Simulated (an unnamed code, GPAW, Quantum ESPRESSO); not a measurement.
# SrLi2SnS4: valence-band photoemission, part 3 of 8

Wanted: projected DOS of SrLi2SnS4, weighted into photoemission and X-ray emission spectra, at several levels of theory.

unnamed code, Quantum ESPRESSO 7.5 and GPAW 26.7.0; DFT, PBE, plane-wave PAW, default files, scalar-relativistic (the session's first sound run).

So far. Step 3 (With spin–orbit coupling): On this path the gap is direct, 2.68 eV, with the valence top at M and the conduction bottom at M. Step 4 (With LDA): At this level the gap is 2.46 eV on the path.

### Step 5. The same cell in Quantum ESPRESSO

This step: DFT, PBE, plane waves, ultrasoft GBRV pseudopotentials, scalar-relativistic (Quantum ESPRESSO 7.5).

The main run's cell is run in Quantum ESPRESSO, with other potentials, to see which digits hang on the program.

The input, scf.in:

```
&control
  calculation = 'scf'
  prefix = 'pes'
  outdir = './tmp'
  pseudo_dir = './pp'
  tprnfor = .true.
  tstress = .true.
/
&system
  ibrav = 0
  nat = 8
  ntyp = 4
  ecutwfc = 40.0
  ecutrho = 200.0
  occupations = 'smearing'
  nbnd = 47
  smearing = 'fd'
  degauss = 0.00147
/
&electrons
  conv_thr = 4.8e-08
  mixing_beta = 0.5
  electron_maxstep = 120
/
ATOMIC_SPECIES
Sn 118.7100 sn_pbe_v1.4.uspp.F.UPF
Sr 87.6200 sr_pbe_v1.uspp.F.UPF
S 32.0600 s_pbe_v1.4.uspp.F.UPF
Li 6.9400 li_pbe_v1.4.uspp.F.UPF
CELL_PARAMETERS angstrom
 -3.329500000 3.329500000 3.959000000
 3.329500000 -3.329500000 3.959000000
 3.329500000 3.329500000 -3.959000000
ATOMIC_POSITIONS crystal
Sn 0.000000000 0.000000000 0.000000000
Sr 0.500000000 0.500000000 0.000000000
S 0.377940000 0.964740000 0.000000000
S 0.622060000 0.622060000 0.586800000
S 0.964740000 0.377940000 0.000000000
S 0.035260000 0.035260000 0.413200000
Li 0.750000000 0.250000000 0.500000000
Li 0.250000000 0.750000000 0.500000000
K_POINTS automatic
6 6 6 0 0 0
```

Started as:

```sh
> OMP_NUM_THREADS=1 mpirun -n 4 pw.x -nk 4 -in scf.in > scf.out
```

Log:

```text
Program PWSCF v.7.5 starts

     This program is part of the open-source Quantum ESPRESSO suite
     for quantum simulation of materials; please cite
         "P. Giannozzi et al., J. Phys.:Condens. Matter 21 395502 (2009);
         "P. Giannozzi et al., J. Phys.:Condens. Matter 29 465901 (2017);
         "P. Giannozzi et al., J. Chem. Phys. 152 154105 (2020);
          URL
     in publications or presentations arising from this work. More details at

     Parallel version (MPI & OpenMP), running on       4 processor cores
     Number of MPI processes:                 4
     Threads/MPI process:                     1

     MPI processes distributed on     1 nodes
     186812 MiB available memory on the printing compute node when the environment starts

     Current dimensions of program PWSCF are:
     Max number of different atomic species (ntypx) = 10
     Max number of k-points (npk) =  40000
     Max angular momentum in pseudopotentials (lmaxx) =  4
     Message from routine setup:
     using ibrav=0 with symmetry is DISCOURAGED, use correct ibrav instead

     K-points division:     npool     =       4
     Subspace diagonalization in iterative solution of the eigenvalue problem:
     a serial algorithm will be used

     G-vector sticks info
     --------------------
     sticks:   dense  smooth     PW     G-vecs:    dense   smooth      PW
     Sum        2125    1701    545                56537    40571    7309

     Using Slab Decomposition

     bravais-lattice index     =            0
     lattice parameter (alat)  =      11.6252  a.u.
     unit-cell volume          =    1184.6775 (a.u.)^3
     number of atoms/cell      =            8
     number of atomic types    =            4
     number of electrons       =        54.00
     number of Kohn-Sham states=           47
     kinetic-energy cutoff     =      40.0000  Ry
     charge density cutoff     =     200.0000  Ry
     scf convergence threshold =      4.8E-08
     mixing beta               =       0.5000
     number of iterations used =            8  plain     mixing
     Exchange-correlation=  SLA  PW   PBX  PBC
                           (   1   4   3   4   0   0   0)

     celldm(1)=  11.625245  celldm(2)=   0.000000  celldm(3)=   0.000000
     celldm(4)=   0.000000  celldm(5)=   0.000000  celldm(6)=   0.000000

     crystal axes: (cart. coord. in units of alat)
               a(1) = (  -0.541222   0.541222   0.643550 )
               a(2) = (   0.541222  -0.541222   0.643550 )
               a(3) = (   0.541222   0.541222  -0.643550 )

     reciprocal axes: (cart. coord. in units 2 pi/alat)
               b(1) = ( -0.000000  0.923835  0.776940 )
               b(2) = (  0.923835 -0.000000  0.776940 )
               b(3) = (  0.923835  0.923835  0.000000 )

     PseudoPot. # 1 for Sn read from file:
     ./pp/sn_pbe_v1.4.uspp.F.UPF
     Pseudo is Ultrasoft + core correction, Zval = 14.0
     Generated by new atomic code, or converted to UPF format
     Using radial grid of  891 points,  6 beta functions with:
                l(1) =   0
                l(2) =   0
                l(3) =   1
                l(4) =   1
                l(5) =   2
                l(6) =   2
     Q(r) pseudized with  8 coefficients,  rinner =    1.350   1.350   1.350
                                                       1.350   1.350

     PseudoPot. # 2 for Sr read from file:
     ./pp/sr_pbe_v1.uspp.F.UPF
     Pseudo is Ultrasoft + core correction, Zval = 10.0
     Generated by new atomic code, or converted to UPF format
     Using radial grid of  883 points,  6 beta functions with:
                l(1) =   0
                l(2) =   0
                l(3) =   1
                l(4) =   1
                l(5) =   2
                l(6) =   2
     Q(r) pseudized with  6 coefficients,  rinner =    1.400   1.400   1.400
                                                       1.400   1.400

     PseudoPot. # 3 for S  read from file:
     ./pp/s_pbe_v1.4.uspp.F.UPF
     Pseudo is Ultrasoft + core correction, Zval =  6.0
     Generated by new atomic code, or converted to UPF format
     Using radial grid of  907 points,  6 beta functions with:
                l(1) =   0
                l(2) =   0
                l(3) =   1
                l(4) =   1
                l(5) =   2
                l(6) =   2
     Q(r) pseudized with  8 coefficients,  rinner =    1.300   1.300   1.300
                                                       1.300   1.300

     PseudoPot. # 4 for Li read from file:
     ./pp/li_pbe_v1.4.uspp.F.UPF
     Pseudo is Ultrasoft, Zval =  3.0
     Generated by new atomic code, or converted to UPF format
     Using radial grid of  751 points,  5 beta functions with:
                l(1) =   0
                l(2) =   0
                l(3) =   0
                l(4) =   1
                l(5) =   1
     Q(r) pseudized with 10 coefficients,  rinner =    1.150   1.150   1.150

     atomic species   valence    mass     pseudopotential
     Sn               14.00   118.71000     Sn( 1.00)
     Sr               10.00    87.62000     Sr( 1.00)
     S                 6.00    32.06000     S ( 1.00)
     Li                3.00     6.94000     Li( 1.00)

      8 Sym. Ops. (no inversion) found

   Cartesian axes

     site n.     atom                  positions (alat units)
         1        Sn     tau(   1) = (   0.0000000   0.0000000   0.0000000  )
         2        Sr     tau(   2) = (   0.0000000   0.0000000   0.6435500  )
         3        S      tau(   3) = (   0.3175893  -0.3175893   0.8640817  )
         4        S      tau(   4) = (   0.3175893   0.3175893   0.4230183  )
         5        S      tau(   5) = (  -0.3175893   0.3175893   0.8640817  )
         6        S      tau(   6) = (   0.2236331   0.2236331  -0.2205317  )
         7        Li     tau(   7) = (   0.0000000   0.5412224   0.3217750  )
         8        Li     tau(   8) = (   0.5412224   0.0000000   0.3217750  )

     number of k points=    30  Fermi-Dirac smearing, width (Ry)=  0.0015
                       cart. coord. in units 2pi/alat
        k(    1) = (   0.0000000   0.0000000   0.0000000), wk =   0.0092593
        k(    2) = (   0.1539724   0.1539724   0.0000000), wk =   0.0370370
        k(    3) = (   0.3079449   0.3079449   0.0000000), wk =   0.0370370
        k(    4) = (  -0.4619173  -0.4619173   0.0000000), wk =   0.0185185
        k(    5) = (   0.1539724  -0.0000000   0.1294901), wk =   0.0740741
        k(    6) = (   0.3079449   0.1539724   0.1294901), wk =   0.1481481
        k(    7) = (   0.4619173   0.3079449   0.1294901), wk =   0.1481481
[...]
1.3464   1.3508   1.3508   2.9754   3.3549   3.3549   4.0774   4.0896
     4.6054   4.6881   4.6881   7.7691   8.9991   9.7402  10.1350  10.4678
    11.1352  11.1352  11.1529  11.7698  11.7698  12.2227  12.3302  13.1403
    13.1403  13.3357  14.8411  14.8411  15.0169  15.1234  15.1680

          k = 0.1540 0.1540 0.0000 (  5068 PWs)   bands (ev):

   -39.4683 -39.4680 -28.9994 -15.8884 -15.8880 -15.8761 -15.7865 -15.7655
   -11.0434 -11.0335 -11.0284  -7.5039  -6.0886  -6.0368  -5.8472  -0.8042
     1.3215   1.4537   1.7477   3.0987   3.2996   3.3043   4.0114   4.2659
     4.3639   4.5361   4.5595   8.0144   8.9559   9.3687  10.0523  10.4051
    10.9944  11.0897  11.3057  11.7225  11.7534  12.1693  12.2405  13.2243
    13.4211  14.0906  14.1960  14.4940  14.7459  14.9586  15.2791

          k = 0.3079 0.3079 0.0000 (  5032 PWs)   bands (ev):

   -39.4682 -39.4680 -28.9994 -15.8884 -15.8872 -15.8759 -15.7865 -15.7655
   -11.0536 -11.0452 -11.0285  -7.3269  -6.1693  -6.0360  -5.9920  -0.9304
     1.2672   1.7072   2.5517   3.2317   3.2600   3.5103   3.5195   4.0598
     4.1730   4.3238   4.5600   8.1111   9.1076   9.4456   9.7258  10.1458
    10.5496  10.7174  11.3811  11.4018  12.0763  12.1643  12.6861  12.8855
    13.3298  13.8610  14.0631  14.4321  14.6782  15.2221  15.3937

          k =-0.4619-0.4619 0.0000 (  5066 PWs)   bands (ev):

   -39.4682 -39.4680 -28.9993 -15.8884 -15.8869 -15.8758 -15.7866 -15.7656
[...]
13.5290  13.6053  14.4766  14.4974  14.7391  14.9012  15.3415

          k = 0.1540-0.0000 0.1295 (  5071 PWs)   bands (ev):

[...]
13.5477  13.7229  14.3268  14.6854  14.9419  14.9487  15.1821

          k = 0.3079 0.1540 0.1295 (  5050 PWs)   bands (ev):

[...]
13.3954  13.6876  14.1544  14.4687  14.6256  15.1438  15.4081

          k = 0.4619 0.3079 0.1295 (  5054 PWs)   bands (ev):

[...]
13.3287  13.9673  14.0691  14.3603  14.9185  15.0372  15.2246

          k = 0.3079-0.0000 0.2590 (  5055 PWs)   bands (ev):

[...]
13.1890  13.3890  14.3433  14.5368  14.8107  15.0805  15.3802

          k = 0.4619 0.1540 0.2590 (  5067 PWs)   bands (ev):

[...]
13.2658  13.6770  13.7923  14.2832  14.8593  15.2694  15.5857

          k = 0.6159 0.3079 0.2590 (  5062 PWs)   bands (ev):

[...]
13.3396  13.7965  13.9813  14.3793  14.7332  14.8254  15.4857

          k = 0.1540-0.1540 0.2590 (  5077 PWs)   bands (ev):

[...]
13.4629  13.7947  14.1456  14.4431  14.5907  14.8280  15.3795

          k =-0.4619 0.0000-0.3885 (  5074 PWs)   bands (ev):

[...]
13.3037  13.5493  14.2415  14.2682  14.8368  15.3191  15.5378

          k =-0.3079 0.1540-0.3885 (  5059 PWs)   bands (ev):

[...]
13.3565  13.6299  14.0131  14.1599  14.7967  15.0364  15.3240

          k = 0.3079 0.3079 0.2590 (  5050 PWs)   bands (ev):

[...]
13.2491  13.7542  13.7613  14.3031  14.6217  15.1452  15.3693

          k = 0.4619 0.4619 0.2590 (  5060 PWs)   bands (ev):

[...]
13.3969  13.8075  13.9674  14.4278  14.8146  14.8527  14.9205

          k = 0.0000 0.0000 0.2590 (  5079 PWs)   bands (ev):

[...]
13.5452  13.5452  14.6786  14.6787  14.8030  14.9693  14.9694

          k = 0.4619 0.3079 0.3885 (  5062 PWs)   bands (ev):

[...]
k =-0.0000-0.1540 0.3885 (  5049 PWs)   bands (ev):

[...]
k =-0.9238-0.3079-0.2590 (  5065 PWs)   bands (ev):

[...]
k =-0.7699-0.1540-0.2590 (  5063 PWs)   bands (ev):

[...]
k =-0.0000 0.4619-0.1295 (  5072 PWs)   bands (ev):

[...]
k =-0.7699-0.3079-0.1295 (  5056 PWs)   bands (ev):

[...]
k = 0.0000 0.3079 0.0000 (  5067 PWs)   bands (ev):

[...]
13.5671  13.9866  14.1439  14.6155  14.8630  14.8737  15.1448

          k = 0.1540 0.4619 0.0000 (  5067 PWs)   bands (ev):

[...]
13.3745  13.5675  14.0578  14.4093  14.8703  15.1209  15.5016

          k =-0.6159-0.3079 0.0000 (  5050 PWs)   bands (ev):

[...]
13.7424  14.0231  14.2052  14.4984  14.7465  14.7928  15.4503

          k =-0.0000-0.0000 0.5180 (  5035 PWs)   bands (ev):

[...]
13.3029  13.6688  13.6688  13.6954  14.2868  15.0229  15.0230

          k =-0.9238-0.1540-0.1295 (  5064 PWs)   bands (ev):

[...]
13.2531  13.4627  13.6886  14.0637  14.2973  14.8298  15.2945

          k =-0.0000 0.6159-0.0000 (  5050 PWs)   bands (ev):

[...]
12.9524  13.3965  13.7615  13.9690  14.5358  14.8321  15.4744

          k =-0.7699-0.1540-0.0000 (  5052 PWs)   bands (ev):

[...]
2.1137   2.2420   2.4115   2.7301   2.8979   3.1374   3.5350   3.6828
     4.4680   4.5209   4.8097   7.9651   9.3696   9.3803   9.6159  10.0582
    10.5313  10.9424  11.0286  11.8887  12.2161  12.4305  12.7823  12.7931
    13.5377  13.7903  13.9676  14.1929  14.2139  14.4213  14.8398

          k =-0.9238-0.9238-0.7769 (  5056 PWs)   bands (ev):

   -39.4682 -39.4681 -28.9992 -15.8869 -15.8869 -15.8754 -15.7866 -15.7656
   -11.0729 -11.0528 -11.0528  -6.8774  -6.3340  -6.1598  -6.1598  -1.1419
     2.0968   2.2059   2.8410   2.8410   3.0154   3.0656   3.0656   3.3219
     4.5874   4.5874   5.0650   7.7334   9.2295   9.2295   9.5683  10.4681
    10.8850  11.3454  11.3454  11.7125  12.2035  12.5032  12.5032  13.4118
    13.4213  13.4213  13.4400  13.6154  14.1751  14.6792  15.0702

     the Fermi energy is     7.1317 ev

!    total energy              =    -355.44501239 Ry
     estimated scf accuracy    <       0.00000002 Ry
     smearing contrib. (-TS)   =      -0.00000000 Ry
     internal energy E=F+TS    =    -355.44501239 Ry

     The total energy is F=E-TS. E is the sum of the following terms:
     one-electron contribution =    -126.10841523 Ry
     hartree contribution      =      83.80451882 Ry
     xc contribution           =    -102.24300741 Ry
     ewald contribution        =    -210.89810857 Ry

     convergence has been achieved in   8 iterations

     negative rho (up, down):  6.756E-02 0.000E+00

     Forces acting on atoms (cartesian axes, Ry/au):

     atom    1 type  1   force =     0.00000000    0.00000000    0.00000000
     atom    2 type  2   force =    -0.00000000   -0.00000000   -0.00000000
     atom    3 type  3   force =    -0.01086828    0.01086828    0.01128383
     atom    4 type  3   force =    -0.01086828   -0.01086828   -0.01128383
     atom    5 type  3   force =     0.01086828   -0.01086828    0.01128383
     atom    6 type  3   force =     0.01086828    0.01086828   -0.01128383
     atom    7 type  4   force =     0.00000000    0.00000000    0.00000000
     atom    8 type  4   force =     0.00000000   -0.00000000    0.00000000

     Total force =     0.038135     Total SCF correction =     0.000088

     Computing stress (Cartesian axis) and pressure

     negative rho (up, down):  6.756E-02 0.000E+00
          total   stress  (Ry/bohr**3)                   (kbar)     P=       23.29
   0.00015241  -0.00000000   0.00000000           22.42       -0.00        0.00
  -0.00000000   0.00015241  -0.00000000           -0.00       22.42       -0.00
   0.00000000  -0.00000000   0.00017024            0.00       -0.00       25.04

     XML data file, charge density, pseudopotentials, collected wavefunctions

     Called by init_run:

     Called by electrons:

     Called by c_bands:

     Called by *egterg:

     Called by h_psi:

     General routines

     Parallel routines

=------------------------------------------------------------------------------=
   JOB DONE.
=------------------------------------------------------------------------------=
```

Numbers from this step:

```yaml
free_energy: -4836.0758 eV
fermi_energy: 7.132 eV
pressure: 2.329 GPa
gap_on_the_k_mesh: 2.668 eV
```

At this level the gap is 2.67 eV on the k-mesh of the self-consistent run, which can miss the band edges.

(Continued in part 4 of 8.)

[Logs are printed without paths, hosts, clocks, repeated set-up lines and the standing remarks that a program may print on its own settings, such as how far it seeks lower states.]

[Hosts, paths, dates, database ids (printed as entryN), source tags and the programs' standing remarks are cut or masked in the printed files.]

[Maps of the electrostatic potential energy from the unnamed code leave out the sawtooth potential of an applied field or a dipole correction, so their vacuum need not be flat; work functions include it.]

[Peak lists hold at most the 14 tallest peaks of each spectrum; further lines can be left out.]
